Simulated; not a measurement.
**Simulated STM of W(100)-(3x1)-Li, hollow site**

Wanted: filled- and empty-state images of W(100)-(3x1)-Li, hollow site.

Program: an electronic-structure code. Level of theory: plane-wave DFT, PBE, built-in PAW, in the first sound run; inputs show where later runs differ. Results are calculated unless marked as measured.

## Step 1: Starting point

The cell holds 16 atoms: 15 W and 1 Li. Cell: a = 9.480 Å, b = 3.160 Å, c = 25.257 Å, α = 90.0°, β = 90.0°, γ = 90.0°. Vacuum lies along c.

## Step 2: Relaxing the slab

The structure is relaxed first, because levels and dipoles at a surface follow the positions of the outer atoms.

File input.yaml:

```yaml
crystal:
  lattice:
    - [9.48, 0.0, 0.0]
    - [0.0, 3.16, 0.0]
    - [0.0, 0.0, 25.2574209661]
  atoms:
    - { symbol: W, position: [0.0, 0.0, 0.3365347559] }
    - { symbol: W, position: [0.33333333, 0.0, 0.3365347559] }
    - { symbol: W, position: [0.66666667, 0.0, 0.3365347559] }
    - { symbol: W, position: [0.16666667, 0.5, 0.3990906282] }
    - { symbol: W, position: [0.5, 0.5, 0.3990906282] }
    - { symbol: W, position: [0.83333333, 0.5, 0.3990906282] }
    - { symbol: W, position: [0.0, 0.0, 0.4616465005] }
    - { symbol: W, position: [0.33333333, 0.0, 0.4616465005] }
    - { symbol: W, position: [0.66666667, 0.0, 0.4616465005] }
    - { symbol: W, position: [0.16666667, 0.5, 0.5242023728] }
    - { symbol: W, position: [0.5, 0.5, 0.5242023728] }
    - { symbol: W, position: [0.83333333, 0.5, 0.5242023728] }
    - { symbol: W, position: [0.0, 0.0, 0.586758245] }
    - { symbol: W, position: [0.33333333, 0.0, 0.586758245] }
    - { symbol: W, position: [0.66666667, 0.0, 0.586758245] }
    - { symbol: Li, position: [0.1666666667, 0.5, 0.6634652441] }
kpoints:
  mp_grid: { grid: [3, 9, 1] }
hamiltonian:
  xc: pbe
scf:
  occupations: { method: fermi_dirac, width: 0.1 }
  convergence: { dr2_threshold: 1.0e-08 }
efield:
  axis: 3
  dipole_correction: true
  ramp_position: 0.97
  ramp_width: 0.06
relax:
  f_tol: 0.015
  max_steps: 90
  constraints: [{ sites: [0, 1, 2, 3, 4, 5] }]
output:
  write_potential: true
  write_density: true
  volumetric_format: npy
```

Command:

```
dft run input.yaml --threads 4 --pin off --max-ram 6144MiB --backend cpu --events-out ev --progress --plain --runs-dir out
```

Numbers of over 12 decimals in the logs are rounded to 6 here.

What it wrote:

```text
Engine: dft, x86_64-unknown-linux-gnu
Pseudopotentials: kind: paw
Pseudopotential: W, paw, valence charge 14, recommended cutoff 420 eV (normal), W.paw
Pseudopotential: Li, paw, valence charge 3, recommended cutoff 420 eV (normal), Li.paw
Functional definition: PBE
  parameter kappa = 0.804
  parameter beta = 0.066725
  exchange = pbe_x(kappa = kappa, mu = beta*pi^2/3)
  correlation = pbe_c(beta = beta)
Crystal: 16 atoms, lattice volume = 756.632 Å³
Basis set: ecut = 420 eV, 14845 PW (Γ), exchange–correlation on 128×48×360 points (8 copies of the dense FFT grid, shifted against one another)
Bands: 128, of which v1, the nominal top of the filled ones, is band 107 counted from 1 (106 counted from 0)
Symmetry: 4 space group operations
Space group: Pmm2 (ITA 25), of the structure as read, at distance tolerance 9.1e-5 Å
k-points: 10 of 27
Non-local potential: W, projectors of the file, l = 0: 3, l = 1: 2, l = 2: 2, l = 3: 1
Non-local potential: Li, projectors of the file, l = 0: 3, l = 1: 2, l = 2: 1
PAW form: soft (Blöchl's): semilocal exchange-correlation on the pseudo side does not see the compensation charge
PAW one-centre angular grid: W, 590 points (default); XC on 64 Gauss nodes
PAW one-centre angular grid: Li, 110 points (default); XC on 64 Gauss nodes
Initial density: superposition of atomic densities (neutral atoms: chi_scale 0, normalization atom), corrected by the library's trained network
Initial wavefunctions: pseudopotential atomic-orbital guess
Functional: x = pbe(κ = 0.804, μ = 0.219515), c = pbe(β = 0.066725)
SCF iter   1: F=—  HF=-155962.377451 eV  |F-HF|=—  |Δ(HF+E_count)|=         —  Δρ=5.82e-3  dr2=9.07e-1  ethr=1.77e-3  p=0.181 e·Å  D=4.33e-2 V/Å  ΔV_dip=-1.09 eV  dr2_dipole=1.65e-1  V_vac-E_F(+/−)=3.28/4.38 eV  ⟨swp⟩=10.1  Hψ=6416  notcnv=0
efield: sawtooth ramp at fractional position 0.9700 (set: `efield.ramp_position`, or a place that a band, a saddle search or an elastic batch's reference lends), width 0.0600; the density the first Hamiltonian is built on has a dipole p = 0.181 e·Å; the dipole correction subtracts the counter field D = 4.33e-2 V/Å, which shifts the + side's vacuum level by -1.09 eV against the − side's; the planar-averaged density in the ramp window peaks in size at 2.5e-5 e/Å³
preconditioner: auto → LDOS  [metal: Δε(μ)=0.003 eV  Ē_g=4.214 eV  σ=0.100 eV  W_gap=0.01  n_scr=128 (ndim 8)  ℏωp=12.9 eV  f_vac=0.577  D(μ)=16.91/eV (n_scr^D=84)  β→1.0]
SCF iter   2: F=—  HF=-155962.347785 eV  |F-HF|=—  |Δ(HF+E_count)|=   2.97e-2  Δρ=4.41e-3  dr2=3.64e-1  ethr=4.26e-4  p=0.147 e·Å  D=3.50e-2 V/Å  ΔV_dip=-0.89 eV  dr2_dipole=5.25e-3  V_vac-E_F(+/−)=3.38/4.26 eV  ⟨swp⟩=2.9  Hψ=2174  notcnv=0
SCF iter   3: F=—  HF=-155962.310826 eV  |F-HF|=—  |Δ(HF+E_count)|=   3.70e-2  Δρ=1.38e-3  dr2=4.03e-2  ethr=1.71e-4  p=0.146 e·Å  D=3.48e-2 V/Å  ΔV_dip=-0.88 eV  dr2_dipole=4.27e-3  V_vac-E_F(+/−)=3.39/4.27 eV  ⟨swp⟩=2.0  Hψ=1937  notcnv=0
SCF iter   4: F=—  HF=-155962.308604 eV  |F-HF|=—  |Δ(HF+E_count)|=   2.22e-3  Δρ=2.99e-4  dr2=1.45e-3  ethr=1.89e-5  p=0.139 e·Å  D=3.34e-2 V/Å  ΔV_dip=-0.84 eV  dr2_dipole=6.15e-5  V_vac-E_F(+/−)=3.41/4.25 eV  ⟨swp⟩=2.1  Hψ=1682  notcnv=0
SCF iter   5: F=—  HF=-155962.308710 eV  |F-HF|=—  |Δ(HF+E_count)|=   1.06e-4  Δρ=1.26e-4  dr2=1.30e-4  ethr=6.79e-7  p=0.137 e·Å  D=3.28e-2 V/Å  ΔV_dip=-0.83 eV  dr2_dipole=5.86e-9  V_vac-E_F(+/−)=3.41/4.24 eV  ⟨swp⟩=2.5  Hψ=1823  notcnv=0
SCF iter   6: F=—  HF=-155962.308868 eV  |F-HF|=—  |Δ(HF+E_count)|=   1.57e-4  Δρ=5.14e-5  dr2=3.81e-5  ethr=6.10e-8  p=0.136 e·Å  D=3.25e-2 V/Å  ΔV_dip=-0.82 eV  dr2_dipole=8.19e-7  V_vac-E_F(+/−)=3.41/4.23 eV  ⟨swp⟩=3.1  Hψ=2560  notcnv=0
SCF iter   7: F=—  HF=-155962.308885 eV  |F-HF|=—  |Δ(HF+E_count)|=   1.73e-5  Δρ=1.28e-5  dr2=1.87e-6  ethr=1.79e-8  p=0.136 e·Å  D=3.24e-2 V/Å  ΔV_dip=-0.82 eV  dr2_dipole=7.16e-8  V_vac-E_F(+/−)=3.41/4.23 eV  ⟨swp⟩=2.0  Hψ=1750  notcnv=0
SCF iter   8: F=—  HF=-155962.309292 eV  |F-HF|=—  |Δ(HF+E_count)|=   4.07e-4  Δρ=4.64e-6  dr2=3.75e-7  ethr=8.76e-10  p=0.136 e·Å  D=3.24e-2 V/Å  ΔV_dip=-0.82 eV  dr2_dipole=1.57e-11  V_vac-E_F(+/−)=3.41/4.23 eV  ⟨swp⟩=3.3  Hψ=2768  notcnv=0
SCF iter   9: F=—  HF=-155962.309293 eV  |F-HF|=—  |Δ(HF+E_count)|=   2.07e-7  Δρ=1.90e-6  dr2=4.07e-8  ethr=1.76e-10  p=0.136 e·Å  D=3.24e-2 V/Å  ΔV_dip=-0.82 eV  dr2_dipole=2.49e-10  V_vac-E_F(+/−)=3.41/4.23 eV  ⟨swp⟩=2.8  Hψ=2361  notcnv=0
SCF iter  10: F=-155962.309293 eV  HF=-155962.309293 eV  |F-HF|=9.26e-9  |Δ(HF+E_count)|=   8.61e-8  Δρ=7.51e-7  dr2=9.08e-9  ethr=4.69e-12  p=0.136 e·Å  D=3.24e-2 V/Å  ΔV_dip=-0.82 eV  dr2_dipole=2.98e-12  V_vac-E_F(+/−)=3.41/4.23 eV  ⟨swp⟩=11.2  Hψ=9663  notcnv=0
SCF 1 converged in 10 iterations: F = -155962.309293 eV  dr2 = 9.08e-9
  greatest PAW one-centre occupation: 1.000 electrons in one spin orbital (limit 2), on the Li atom at site 15 (counted from 0), in its partial waves of l = 0
relax step   1: F+E_penalty+E_count = -155962.30929271 eV  Δ(F+E_penalty+E_count) = +0.000e0 eV  max|allowed force component| = 1.373e0 eV/Å  Δτ_max = 0.0000 Å  (10 SCF iters, accepted)
Initial density: handed on by an earlier stage of this run
Initial wavefunctions: those handed on with the density
SCF iter   1: F=—  HF=-155962.473041 eV  |F-HF|=—  |Δ(HF+E_count)|=         —  Δρ=1.42e-2  dr2=1.65e1  ethr=3.10e-3  p=0.136 e·Å  D=3.24e-2 V/Å  ΔV_dip=-0.82 eV  dr2_dipole=4.26e0  V_vac-E_F(+/−)=3.46/4.28 eV  ⟨swp⟩=5.6  Hψ=3517  notcnv=0
efield: sawtooth ramp at fractional position 0.9700 (set: `efield.ramp_position`, or a place that a band, a saddle search or an elastic batch's reference lends), width 0.0600; the density the first Hamiltonian is built on has a dipole p = 0.136 e·Å; the dipole correction subtracts the counter field D = 3.24e-2 V/Å, which shifts the + side's vacuum level by -0.82 eV against the − side's; the planar-averaged density in the ramp window peaks in size at 7.8e-7 e/Å³
preconditioner: auto → LDOS  [metal: Δε(μ)=0.014 eV  Ē_g=4.325 eV  σ=0.100 eV  W_gap=0.04  n_scr=128 (ndim 8)  ℏωp=12.9 eV  f_vac=0.582  D(μ)=16.96/eV (n_scr^D=84)  β→1.0]
SCF iter   2: F=—  HF=-155962.020119 eV  |F-HF|=—  |Δ(HF+E_count)|=   4.53e-1  Δρ=4.46e-3  dr2=8.74e-1  ethr=3.10e-3  p=0.166 e·Å  D=3.97e-2 V/Å  ΔV_dip=-1.00 eV  dr2_dipole=9.73e-2  V_vac-E_F(+/−)=3.19/4.19 eV  ⟨swp⟩=2.8  Hψ=1840  notcnv=0
SCF iter   3: F=—  HF=-155961.982467 eV  |F-HF|=—  |Δ(HF+E_count)|=   3.77e-2  Δρ=1.91e-3  dr2=1.73e-1  ethr=4.10e-4  p=0.147 e·Å  D=3.52e-2 V/Å  ΔV_dip=-0.89 eV  dr2_dipole=1.14e-2  V_vac-E_F(+/−)=3.33/4.23 eV  ⟨swp⟩=2.8  Hψ=2116  notcnv=0
[...]
relax step   7: F+E_penalty+E_count = -155962.60281713 eV  Δ(F+E_penalty+E_count) = -4.492e-3 eV  max|allowed force component| = 3.571e-2 eV/Å  Δτ_max = 0.0192 Å  (9 SCF iters, accepted)
[...]
relax step   8: F+E_penalty+E_count = -155962.60326653 eV  Δ(F+E_penalty+E_count) = -4.494e-4 eV  max|allowed force component| = 4.827e-2 eV/Å  Δτ_max = 0.0112 Å  (8 SCF iters, accepted)
SCF iter   1: F=—  HF=-155962.603084 eV  |F-HF|=—  |Δ(HF+E_count)|=         —  Δρ=1.39e-4  dr2=3.92e-4  ethr=2.27e-6  p=0.099 e·Å  D=2.36e-2 V/Å  ΔV_dip=-0.60 eV  dr2_dipole=1.84e-5  V_vac-E_F(+/−)=3.64/4.24 eV  ⟨swp⟩=2.0  Hψ=1998  notcnv=0
efield: sawtooth ramp at fractional position 0.9700 (set: `efield.ramp_position`, or a place that a band, a saddle search or an elastic batch's reference lends), width 0.0600; the density the first Hamiltonian is built on has a dipole p = 0.099 e·Å; the dipole correction subtracts the counter field D = 2.36e-2 V/Å, which shifts the + side's vacuum level by -0.60 eV against the − side's; the planar-averaged density in the ramp window peaks in size at 2.3e-6 e/Å³
preconditioner: auto → LDOS  [metal: Δε(μ)=0.013 eV  Ē_g=4.254 eV  σ=0.100 eV  W_gap=0.03  n_scr=128 (ndim 8)  ℏωp=12.9 eV  f_vac=0.582  D(μ)=18.01/eV (n_scr^D=92)  β→1.0]
SCF iter   2: F=—  HF=-155962.603041 eV  |F-HF|=—  |Δ(HF+E_count)|=   4.29e-5  Δρ=5.57e-5  dr2=6.63e-5  ethr=1.84e-7  p=0.098 e·Å  D=2.35e-2 V/Å  ΔV_dip=-0.59 eV  dr2_dipole=1.39e-6  V_vac-E_F(+/−)=3.65/4.24 eV  ⟨swp⟩=2.1  Hψ=2024  notcnv=0
SCF iter   3: F=—  HF=-155962.603001 eV  |F-HF|=—  |Δ(HF+E_count)|=   3.99e-5  Δρ=2.18e-5  dr2=1.30e-5  ethr=3.11e-8  p=0.098 e·Å  D=2.35e-2 V/Å  ΔV_dip=-0.59 eV  dr2_dipole=4.08e-9  V_vac-E_F(+/−)=3.65/4.24 eV  ⟨swp⟩=3.0  Hψ=2378  notcnv=0
SCF iter   4: F=—  HF=-155962.603403 eV  |F-HF|=—  |Δ(HF+E_count)|=   4.02e-4  Δρ=6.88e-6  dr2=1.02e-6  ethr=6.08e-9  p=0.098 e·Å  D=2.35e-2 V/Å  ΔV_dip=-0.59 eV  dr2_dipole=1.19e-8  V_vac-E_F(+/−)=3.65/4.24 eV  ⟨swp⟩=2.7  Hψ=1849  notcnv=0
SCF iter   5: F=—  HF=-155962.603403 eV  |F-HF|=—  |Δ(HF+E_count)|=   2.48e-7  Δρ=3.04e-6  dr2=1.92e-7  ethr=4.78e-10  p=0.098 e·Å  D=2.35e-2 V/Å  ΔV_dip=-0.59 eV  dr2_dipole=6.23e-9  V_vac-E_F(+/−)=3.65/4.24 eV  ⟨swp⟩=2.4  Hψ=2026  notcnv=0
SCF iter   6: F=—  HF=-155962.603403 eV  |F-HF|=—  |Δ(HF+E_count)|=   8.96e-8  Δρ=9.90e-7  dr2=1.59e-8  ethr=9.01e-11  p=0.098 e·Å  D=2.35e-2 V/Å  ΔV_dip=-0.59 eV  dr2_dipole=9.09e-10  V_vac-E_F(+/−)=3.65/4.24 eV  ⟨swp⟩=2.9  Hψ=2308  notcnv=0
SCF iter   7: F=-155962.603403 eV  HF=-155962.603403 eV  |F-HF|=4.77e-9  |Δ(HF+E_count)|=   2.68e-8  Δρ=2.79e-7  dr2=1.06e-9  ethr=4.69e-12  p=0.098 e·Å  D=2.35e-2 V/Å  ΔV_dip=-0.59 eV  dr2_dipole=2.23e-11  V_vac-E_F(+/−)=3.65/4.24 eV  ⟨swp⟩=10.8  Hψ=9074  notcnv=0
SCF 9 converged in 7 iterations: F = -155962.603403 eV  dr2 = 1.06e-9
relax step   9: F+E_penalty+E_count = -155962.60340318 eV  Δ(F+E_penalty+E_count) = -1.366e-4 eV  max|allowed force component| = 7.138e-3 eV/Å  Δτ_max = 0.0034 Å  (7 SCF iters, accepted)
NSCF: frozen V_eff on 10 k-points
the band table was solved once a step of the walk had ended and its energy, with any forces and stress, was formed, with the checks that follow a solve (5611 applications of the Hamiltonian). They found nothing against the state; the energy, forces and stress were not computed again (output.eigenvalues in the input reference)
WARN: The output density's exchange-correlation potential varies sharply where the density is thin. Do not read a vacuum level from v_tot or v_xc, or from such a field of the output density. On a cell that repeats whose density bears no net charge and no dipole along the vacuum's axis use v_es (v_loc + v_h of the components); under efield.dipole_correction with no amplitude use v_es + v_field, which holds any externa [...]
SCF converged after 7 iterations
Free energy (F): -155962.603403 eV
Harris-Foulkes:  -155962.603403 eV  (|F-HF|=4.77e-9)
Internal energy: -155962.030161 eV  (E = F + TS)
E sigma→0 (E₀):  -155962.316782 eV
Entropy (-TS):   -0.573242 eV (-35.828 meV/atom)
Fermi energy:    4.560470 eV
Dipole field:    D = 0.023508 V/Å  (p = 0.098297 e·Å, saw-weighted, corrected)
Work function:   Φ+ = 3.6457 eV   Φ− = 4.2395 eV
Levels:          The Fermi level and band energies are counted from a zero that moves with the ramp; work functions are not
--- Per-component energies (eV) ---
  E_band       = -5026.495633
  E_kinetic    = 6740.745345
  E_local      = -278751.151761  (includes V_loc(G=0)·N_el)
  E_nonlocal   = -10.126035
  E_hartree    = 136222.731171
  E_xc         = -3993.641238
  E_vxc        = -3567.801279  (∫ρ·V_xc dr)
  E_paw        = -128459.691377  (= ΣΔE_a)
  E_vpaw       = -1888.142649  (= ΣTr[D̂ρ^β])
  E_aug_tail   = -0.000876  (compensation charges beyond the density's cutoff)
  E_efield     = 0.001155  (sawtooth field / dipole correction)
  E_vefield    = 4.523211  (∫n·V_field dr)
  E_ewald      = 112289.103454
  E_smearing   = -0.573242  (= −TS)
  E_closure    = 0.000000  (closes the sum)
  Σ components = -155962.603403   (vs F -155962.603403, Δ=0.00e0)
--- Forces (eV/Å), atoms counted from 1 ---
  atom   1  W     -0.00215265     0.00000000     1.22534268
  atom   2  W      0.00215265     0.00000000     1.22534268
  atom   3  W      0.00000000     0.00000000     1.18945188
  atom   4  W      0.00000000     0.00000000    -1.08807250
  atom   5  W     -0.14600388     0.00000000    -1.28459538
  atom   6  W      0.14600388     0.00000000    -1.28459538
  atom   7  W     -0.00064181     0.00000000     0.00664114
  atom   8  W      0.00064181     0.00000000     0.00664114
  atom   9  W      0.00000000     0.00000000     0.00173308
  atom  10  W      0.00000000     0.00000000     0.00541849
  atom  11  W     -0.00713820     0.00000000     0.00246123
  atom  12  W      0.00713820     0.00000000     0.00246123
  atom  13  W      0.00128620     0.00000000    -0.00373508
  atom  14  W     -0.00128620     0.00000000    -0.00373508
  atom  15  W      0.00000000     0.00000000     0.00097145
  atom  16  Li     0.00000000     0.00000000    -0.00171503
  max |Σ_I F_I| component: 1.66e-5 eV/Å
--- Band table (eV; the first three rows and the last of 10) ---
  k-point 0: bands = [... 103 lower, 3.9372, 4.0043, 4.2649, 4.4483, 4.6017, 4.6871, 4.7344, 4.9672, ... 17 higher]
  k-point 1: bands = [... 103 lower, 4.0149, 4.0517, 4.1753, 4.3302, 4.4681, 4.5462, 4.6164, 5.0184, ... 17 higher]
  k-point 2: bands = [... 103 lower, 4.1106, 4.1293, 4.3308, 4.4720, 4.4851, 4.5101, 4.6024, 4.9231, ... 17 higher]
  k-point 9: bands = [... 103 lower, 4.5299, 4.5715, 4.8295, 4.8827, 5.0406, 5.2837, 5.5650, 5.8296, ... 17 higher]
--- Relaxed structure (9 steps of the walk, 7 accepted, 0 SCFs on fresh bases) ---
  F+E_penalty+E_count = -155962.60340318 eV   max|allowed force component| = 7.138e-3 eV/Å
  atoms:
    - { symbol: W, position: [1.6666666657894067e-9, 0.0, 0.336535] }
    - { symbol: W, position: [0.333333, 0.0, 0.336535] }
    - { symbol: W, position: [0.666667, 0.0, 0.336535] }
    - { symbol: W, position: [0.166667, 0.500000, 0.399091] }
    - { symbol: W, position: [0.500000, 0.500000, 0.399091] }
    - { symbol: W, position: [0.833333, 0.500000, 0.399091] }
    - { symbol: W, position: [0.00118355, 0.0, 0.462081] }
    - { symbol: W, position: [0.332150, 0.0, 0.462081] }
    - { symbol: W, position: [0.666667, 0.0, 0.461295] }
    - { symbol: W, position: [0.166667, 0.500000, 0.528140] }
    - { symbol: W, position: [0.500887, 0.500000, 0.525508] }
    - { symbol: W, position: [0.832447, 0.500000, 0.525508] }
    - { symbol: W, position: [-0.010396, 0.0, 0.584289] }
    - { symbol: W, position: [0.343730, 0.0, 0.584289] }
    - { symbol: W, position: [0.666667, 0.0, 0.583609] }
    - { symbol: Li, position: [0.166667, 0.500000, 0.651487] }
```

The job ended after 2.8 min (4 threads of Intel Xeon Platinum 8488C (Sapphire Rapids), shared host; peak memory 2.3 GiB; 11 min of CPU time).

Step by step:

| step | energy less that of the first step (eV) | largest force component (eV/Å) |
| --- | --- | --- |
| 1 | 0.0000 | 1.3730 |
| 2 | 0.3424 | 2.6701 |
| 3 | -0.2576 | 0.2286 |
| 4 | -0.2782 | 0.1459 |
| 5 | -0.2890 | 0.1364 |
| 6 | -0.2881 | 0.1799 |
| 7 | -0.2935 | 0.0357 |
| 8 | -0.2940 | 0.0483 |
| 9 | -0.2941 | 0.0071 |

Relaxation steps 2, 6 were tried and not accepted.

The run keeps the 4 symmetry operations that it works with, so distortions that break them were not tested.

The atoms that moved most (Å):

| atom | dx | dy | dz | length |
| --- | --- | --- | --- | --- |
| Li16 | 0.000 | 0.000 | -0.303 | 0.303 |
| W14 | 0.099 | 0.000 | -0.062 | 0.117 |
| W13 | -0.099 | 0.000 | -0.062 | 0.117 |
| W10 | 0.000 | 0.000 | 0.099 | 0.099 |
| W15 | 0.000 | 0.000 | -0.080 | 0.080 |
| W11 | 0.008 | 0.000 | 0.033 | 0.034 |
| W12 | -0.008 | 0.000 | 0.033 | 0.034 |
| W7 | 0.011 | 0.000 | 0.011 | 0.016 |

This step gave:

| Quantity | Value |
| --- | --- |
| energy at zero smearing | -155962.3168 eV |
| work function, upper face | 3.646 eV |
| work function, lower face | 4.239 eV |
| dipole along the normal | 0.09830 e·Å |
| step between the vacuum levels | -0.5938 eV |

The relaxation took 9 steps and lowered the energy by 0.29 eV; the largest force on the free atoms ends at 0.0071 eV/Å.

The work function of the upper face is 3.65 eV.

(Part 1 of 3 ends here.)

[Logs are printed without paths, hosts, clocks, repeated set-up lines and the standing remarks that a program may print on its own settings, such as how far it seeks lower states.]

[Hosts, paths, dates, database ids (printed as entryN), source tags and the programs' standing remarks are cut or masked in the printed files.]
